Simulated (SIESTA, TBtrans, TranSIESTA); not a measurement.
# Transport through 11 atomic layers of GaSb(001), Sb-terminated, between Mo(100) leads (relaxed at zero bias, lead layers held), part 2 of 4

Which level of theory is enough for the transmission of 11 atomic layers of GaSb(001), Sb-terminated, between Mo(100) leads (relaxed at zero bias, lead layers held)? The current runs along the third cell vector; the first and last atoms are layers of the leads.

SIESTA 5.4.2, TranSIESTA 5.4.2 and TBtrans 5.4.2; PBE, numerical atomic orbitals (DZP), PseudoDojo norm-conserving files converted to PSML; other levels are named step by step (the session's first sound run).

So far. Step 2 (Relaxation with the leads held): The path lists 11 of the run's 12 geometries; the energy of the last one is missing from the table. From the first geometry to the last the energy changes by -0.743 eV. Step 3 (One principal layer of the lead): SIESTA lists orbital radii in bohr. The longest on the lead's atoms, 7.78 bohr, is 4.12 Å, so two such orbitals overlap up to 8.23 Å; the nearest atoms of layers two apart are 8.21 Å apart.

**4. Self-consistent junction, 0 V**

This step: PBE, numerical atomic orbitals (DZP), PseudoDojo norm-conserving files converted to PSML; open system by non-equilibrium Green functions (TranSIESTA 5.4.2).

System of this step: 11 atomic layers of GaSb(001), Sb-terminated, between Mo(100) leads as built, then relaxed. The cell holds 37 atoms: 26 Mo, 6 Sb and 5 Ga. Its edges and angles: a = 4.469 Å, b = 4.469 Å, c = 38.319 Å, α = 90.0°, β = 90.0°, γ = 90.0°. Regions: left electrode layer, 8 atoms (8 Mo); scattering region, 21 atoms (10 Mo, 6 Sb and 5 Ga); right electrode layer, 8 atoms (8 Mo). The structure's axis is c.

Now the junction itself. A periodic cycle gives a start, then the density is found from Green functions with open boundaries, summed on a complex contour that starts below the deepest valence shell.

File DEV.fdf:

```
SystemLabel DEV
NumberOfAtoms 37
NumberOfSpecies 3
%block ChemicalSpeciesLabel
  1 42 Mo
  2 51 Sb
  3 31 Ga
%endblock ChemicalSpeciesLabel
LatticeConstant 1.0 Ang
%block LatticeVectors
  4.468915 0.000000 0.000000
  0.000000 4.468915 0.000000
  0.000000 0.000000 38.318510
%endblock LatticeVectors
AtomicCoordinatesFormat Ang
%block AtomicCoordinatesAndAtomicSpecies
  0.000000 0.000000 0.790000 1
  2.234457 2.234457 0.790000 1
  2.234457 0.000000 2.370000 1
  0.000000 2.234457 2.370000 1
  0.000000 0.000000 3.950000 1
  2.234457 2.234457 3.950000 1
  2.234457 0.000000 5.530000 1
  0.000000 2.234457 5.530000 1
  -0.000001 -0.000000 7.097716 1
  2.234458 2.234457 7.144767 1
  2.234457 -0.000000 8.609359 1
  0.000006 2.234460 8.594203 1
  -0.000000 0.000000 10.363933 2
  2.234457 -0.000000 12.128811 3
  2.234457 2.234457 13.694893 2
  -0.000000 2.234457 15.278515 3
  -0.000000 -0.000000 16.827379 2
  2.234457 -0.000000 18.368825 3
  2.234457 2.234457 19.910307 2
  -0.000000 2.234458 21.458131 3
  -0.000002 0.000000 23.040405 2
  2.234455 -0.000001 24.602930 3
  2.234457 2.234458 26.371718 2
  2.234452 -0.000001 28.134730 1
  -0.000002 2.234457 28.146744 1
  -0.000003 -0.000001 29.597267 1
  2.234456 2.234457 29.639812 1
  2.234457 -0.000001 31.217193 1
  -0.000001 2.234457 31.210775 1
  0.000000 0.000000 32.788510 1
  2.234457 2.234457 32.788510 1
  2.234457 0.000000 34.368510 1
  0.000000 2.234457 34.368510 1
  0.000000 0.000000 35.948510 1
  2.234457 2.234457 35.948510 1
  2.234457 0.000000 37.528510 1
  0.000000 2.234457 37.528510 1
%endblock AtomicCoordinatesAndAtomicSpecies
XC.Functional GGA
XC.Authors PBE
PAO.BasisSize DZP
PAO.EnergyShift 0.01 Ry
PAO.SplitNorm 0.15
Mesh.Cutoff 300 Ry
ElectronicTemperature 300 K
Spin non-polarized
MaxSCFIterations 200
SCF.MustConverge true
SCF.DM.Tolerance 0.002
SCF.H.Tolerance 0.03 eV
TS.SCF.DM.Tolerance 0.0001
TS.SCF.H.Tolerance 2.205e-04 Ry
SCF.Mixer.Method Pulay
SCF.Mixer.Weight 0.05
SCF.Mixer.History 10
WriteMullikenPop 1
%block kgrid.MonkhorstPack
  6 0 0 0.0
  0 6 0 0.0
  0 0 2 0.0
%endblock kgrid.MonkhorstPack
%block TS.Elecs
  Left
  Right
%endblock TS.Elecs
%block TS.Elec.Left
  HS ELEC.TSHS
  DM-init bulk
  chemical-potential Left
  semi-inf-direction -A3
  electrode-position 1
  bulk true
  Eta 0.0001 eV
  Out-of-core true
  tbt.Out-of-core false
%endblock TS.Elec.Left
%block TS.Elec.Right
  HS ELEC.TSHS
  DM-init bulk
  chemical-potential Right
  semi-inf-direction +A3
  electrode-position end -1
  bulk true
  Eta 0.0001 eV
  Out-of-core true
  tbt.Out-of-core false
%endblock TS.Elec.Right
%block TS.ChemPots
  Left
  Right
%endblock TS.ChemPots
%block TS.ChemPot.Left
  mu V/2
  contour.eq
    begin
      C-Left
      T-Left
    end
%endblock TS.ChemPot.Left
%block TS.Contour.C-Left
  part circle
  from -80.0 eV + V/2 to -10 kT + V/2
  points 40
  method g-legendre
%endblock TS.Contour.C-Left
%block TS.Contour.T-Left
  part tail
  from prev to inf
  points 10
  method g-fermi
%endblock TS.Contour.T-Left
%block TS.ChemPot.Right
  mu -V/2
  contour.eq
    begin
      C-Right
      T-Right
    end
%endblock TS.ChemPot.Right
%block TS.Contour.C-Right
  part circle
  from -80.0 eV - V/2 to -10 kT - V/2
  points 40
  method g-legendre
%endblock TS.Contour.C-Right
%block TS.Contour.T-Right
  part tail
  from prev to inf
  points 10
  method g-fermi
%endblock TS.Contour.T-Right
TS.Elecs.Neglect.Principal true
TS.Contours.Eq.Pole 2.5 eV
%block TS.Contours.nEq
  neq
%endblock TS.Contours.nEq
%block TS.Contour.nEq.neq
  part line
  from -|V|/2 - 5 kT to |V|/2 + 5 kT
  delta 0.02 eV
  method mid-rule
%endblock TS.Contour.nEq.neq
Diag.ParallelOverK true
SaveElectrostaticPotential true
DM.UseSaveDM true
SolutionMethod transiesta
TS.Voltage 0 eV
TS.SCF.dQ.Converge false
TS.Contours.nEq.Eta 0.005 eV
```

Launch:

```bash
> OMP_NUM_THREADS=1 mpirun -n 4 siesta DEV.fdf > dzp.scf0.out
```

The program printed:

```text
[set-up: chosen lines alone; mixer, timer, moment and ruler lines and repeats of a warning are left out throughout]
                           *  WELCOME TO SIESTA  *
reinit: Reading from file DEV.fdf
reinit: System Label: DEV
Semicore shell(s) with  8 electrons included in the valence for Mo
Semicore shell(s) with 10 electrons included in the valence for Sb
Semicore shell(s) with 10 electrons included in the valence for Ga
# WARNING: This information might be incomplete!
siesta: System type = bulk
initatomlists: Number of atoms, orbitals, and projectors:     37   692   666
redata: Spin configuration                          = none
redata: Mesh Cutoff                                 =   300.0000 Ry
redata: Max. number of SCF Iter                     =      200
Total number of electrons:   519.000000
siesta: k-grid: Number of k-points = 46
Electrode: Left has very few k-points in the semi-infinite direction, at least 20 is recommended.
ts: Voltage                                         =    0.0000 Volts
ts: Electronic temperature                          =  300.000000 K
ts: Solution method                                 =    BTD
ts:           >> Electrodes <<
ts: >> Left
ts:   Semi-infinite direction for electrode         = negative wrt. E3
ts:   Chemical shift                                =    0.000000 eV
ts:   Electronic temperature                        =  300.000000 K
ts:   Bulk H, S in electrode region                 =    T
ts: >> Right
ts:   Semi-infinite direction for electrode         = positive wrt. E3
ts:   Chemical shift                                =    0.000000 eV
ts:   Electronic temperature                        =  300.000000 K
ts:   Bulk H, S in electrode region                 =    T
ts:            >> Residual contour <<
ts:    Number of poles                              =   16
ts:          >> Equilibrium contour <<
 Left principal cell is extending out with 128 elements:
    Atom 7 connects with atom 1
    Orbital 122 connects with orbital 8
    Hamiltonian value: |H(122,7608)|@R=2 =  0.431E-06 eV
    Overlap          :  S(122,7608)|@R=2 = -0.528E-11
 Right principal cell is extending out with 128 elements:
    Atom 1 connects with atom 7
    Orbital 8 connects with orbital 122
    Hamiltonian value: |H(8,11522)|@R=-2 =  0.431E-06 eV
    Overlap          :  S(8,11522)|@R=-2 = -0.528E-11
Attempting to read DM, EDM from TSDE file... Failed...
Attempting to read DM from file... Failed...
transiesta: Initialization run using siesta
InitMesh: MESH = 48 x 48 x 400 = 921600
InitMesh: Mesh cutoff (required, used) =   300.000   301.165 Ry
[...]
iscf     Eharris(eV)        E_KS(eV)     FreeEng(eV)     dDmax    Ef(eV) dHmax(eV)
   scf:    1   -74262.011038   -74747.428572   -74747.464153  0.986624 -2.269785136.649493
   scf:    2   -44032.524602   -65369.105520   -65369.169834  1.182039 -0.007382**********
   scf:    3   -74596.311046   -74905.355127   -74905.413135  1.227956 -2.357966 21.357152
   scf:    4   -74919.375722   -74914.576721   -74914.635361  0.068182 -2.254000  9.465827
   scf:    5   -74910.281400   -74916.656776   -74916.706440  0.070908 -2.305225 25.414433
   scf:    6   -74914.565289   -74918.733794   -74918.773280  0.066777 -2.352860 33.012585
   scf:    7   -74923.577526   -74931.238237   -74931.285037  0.260912 -3.270179 13.624891
   scf:    8   -74937.081018   -74934.339459   -74934.386408  0.042919 -3.341085 13.269438
   scf:    9   -74936.655091   -74939.023620   -74939.072548  0.080340 -3.358495 19.673083
   scf:   10   -74939.412359   -74939.532193   -74939.579368  0.034131 -3.431463 15.818815
   scf:   11   -74942.592008   -74941.682133   -74941.732194  0.021573 -3.541275  6.661290
   scf:   12   -74941.539065   -74941.906129   -74941.957221  0.013709 -3.585797  2.787536
[... 42 further cycles ...]
ts-scf:   32    10228.024801    10227.534576    10227.534576  0.007189 -3.626714  4.762196
ts-q:         D        E1        C1        E2        C2         dQ
ts-q:     0.116   108.721    -0.253   108.721    -0.164 -0.299E+03
ts-scf:   33    10227.491623    10227.422827    10227.422827  0.001768 -3.626714  4.595402
ts-q:     0.116   108.721    -0.253   108.721    -0.164 -0.299E+03
ts-scf:   34    10227.403181    10227.285021    10227.285021  0.004296 -3.626714  0.301091
ts-q:     0.116   108.721    -0.253   108.721    -0.164 -0.299E+03
ts-scf:   35    10227.285038    10227.284423    10227.284423  0.000009 -3.626714  0.286401
ts-q:     0.116   108.721    -0.253   108.721    -0.164 -0.299E+03
ts-scf:   36    10227.260990    10227.225771    10227.225771  0.000626 -3.626714  0.017627
ts-q:     0.116   108.721    -0.253   108.721    -0.164 -0.299E+03
ts-scf:   37    10227.225810    10227.225916    10227.225916  0.000002 -3.626714  0.016914
ts-q:     0.116   108.721    -0.253   108.721    -0.164 -0.299E+03
ts-scf:   38    10227.225321    10227.225416    10227.225416  0.000030 -3.626714  0.005098
ts-q:     0.116   108.721    -0.253   108.721    -0.164 -0.299E+03
ts-scf:   39    10227.225698    10227.226114    10227.226114  0.000007 -3.626714  0.004221
ts-q:     0.116   108.721    -0.253   108.721    -0.164 -0.299E+03
ts-scf:   40    10227.226130    10227.226199    10227.226199  0.000001 -3.626714  0.003869
ts-q:     0.116   108.721    -0.253   108.721    -0.164 -0.299E+03
ts-scf:   41    10227.225939    10227.226068    10227.226068  0.000008 -3.626714  0.003570
ts-q:     0.116   108.721    -0.253   108.721    -0.164 -0.299E+03
ts-scf:   42    10227.226070    10227.226055    10227.226055  0.000000 -3.626714  0.003137
ts-q:     0.116   108.721    -0.253   108.721    -0.164 -0.299E+03
ts-scf:   43    10227.226024    10227.225899    10227.225899  0.000002 -3.626714  0.002304
SCF Convergence by DM+H criterion
max |DM_out - DM_in|         :     0.0000015981
max |H_out - H_in|      (eV) :     0.0023038650
     Q(TS) - Q(dev)          :  -298.5794222286
SCF cycle converged after 43 iterations
[...]
siesta: E_KS(eV) =            23544.6157
[...]
Max 5126.357768    constrained
[...]
Max 5126.357768    constrained
[...]
transiesta: Charge distribution, target =    519.00000
Total charge                  [Q]  :    220.42058
Device                        [D]  :      0.11629
Left                          [E1] :   108.72120
Left                 / device [C1] :    -0.25281
Right                         [E2] :   108.72120
Right                / device [C2] :    -0.16410
Other                         [O]  :      3.27880
Excess charge                [dQ]  : -2.98579E+02
[...]
siesta: Final energy (eV):
siesta:  Band Struct. = -107525.915850
siesta:       Kinetic =    9605.236459
siesta:       Hartree = -612613.533358
siesta:         Edftu =       0.000000
siesta:       Eso     =       0.000000
siesta:    Ext. field =       0.000000
siesta:         Exch. =   -7416.316214
siesta:         Corr. =    -494.744464
siesta:     Bulk bias =       0.000000
siesta:   Exch.-corr. =   -7911.060678
siesta:  Ion-electron =  574683.554665
siesta:       Ion-ion =   59780.418601
siesta:       Ekinion =       0.000000
siesta: D3 dispersion =       0.000000
siesta:         Total =   23544.615688
ts:         E-dN  =       0.000000
ts:     Band Stru =     190.352242
ts:       Kinetic =       1.791737
ts:      Ion-elec =  570969.609597
ts:         Total =   10227.225899
siesta:         Fermi =      -3.626714
[...]
WARNING: BASIS_ENTHALPY and BASIS_HARRIS_ENTHALPY files are deprecated. They will be removed in future releases.
[...]
Job completed
Job completed
```

It took 18 min on 4 MPI ranks of Arm Neoverse V2, shared host; peak memory 1.8 GiB.

The run finished; it serves as a test, and its numbers are not taken as the result.

The cycle met its tolerances with 299 electrons missing, so this case is not a sound solution and its transmission is not used. The charge balance is the check that shows it.

**5. Self-consistent junction, 0 V, case periodic cell**

This step: PBE, numerical atomic orbitals (DZP), PseudoDojo norm-conserving files converted to PSML; periodic run of the junction (SIESTA 5.4.2).

Changed here: periodic cell. A periodic run needs no contour and no self-energies in its cycle; at zero bias it agrees with the open one where the leads screen well.

Changes to DEV.fdf since step 4:

```diff
@@ -64,6 +64,4 @@
 SCF.MustConverge true
-SCF.DM.Tolerance 0.002
-SCF.H.Tolerance 0.03 eV
-TS.SCF.DM.Tolerance 0.0001
-TS.SCF.H.Tolerance 2.205e-04 Ry
+SCF.DM.Tolerance 0.0001
+SCF.H.Tolerance 0.001 eV
 SCF.Mixer.Method Pulay
@@ -161,5 +159,3 @@
 DM.UseSaveDM true
-SolutionMethod transiesta
-TS.Voltage 0 eV
-TS.SCF.dQ.Converge false
-TS.Contours.nEq.Eta 0.005 eV
+SolutionMethod diagon
+TS.HS.Save true
```

Launch:

```bash
> OMP_NUM_THREADS=1 mpirun -n 4 siesta DEV.fdf > periodic.scf0.out
```

The program printed:

```text
[...]
initatomlists: Number of atoms, orbitals, and projectors:     37   692   666
siesta: k-grid: Number of k-points = 46
Attempting to read DM from file... Failed...
InitMesh: MESH = 48 x 48 x 400 = 921600
[...]
iscf     Eharris(eV)        E_KS(eV)     FreeEng(eV)     dDmax    Ef(eV) dHmax(eV)
[...]
scf:   26   -74942.012177   -74942.012175   -74942.064507  0.000066 -3.568993  0.001601
   scf:   27   -74942.012174   -74942.012175   -74942.064509  0.000107 -3.569070  0.001071
   scf:   28   -74942.012173   -74942.012174   -74942.064509  0.000022 -3.569092  0.001273
   scf:   29   -74942.012174   -74942.012174   -74942.064509  0.000017 -3.569108  0.000673
[...]
SCF Convergence by DM+H criterion
max |DM_out - DM_in|         :     0.0000168348
max |H_out - H_in|      (eV) :     0.0006727665
SCF cycle converged after 29 iterations
siesta:         Total =  -74942.012174
siesta:         Fermi =      -3.569108
Job completed
```

Elapsed: 8.5 min, on 4 MPI ranks; peak memory 1.8 GiB.

Counted from each run's Fermi level, the end layer's on-site energies lie 0.066 eV from those of the bulk electrode, a step that scatters a little.

(Part 2 of 4 ends here.)

[Logs are printed without paths, hosts, clocks, repeated set-up lines and the standing remarks that a program may print on its own settings, such as how far it seeks lower states.]

[Hosts, paths, dates, database ids (printed as entryN), source tags and the programs' standing remarks are cut or masked in the printed files.]

[The hand estimate by Mott's formula is printed only where it lies within 25 % of the full integral.]
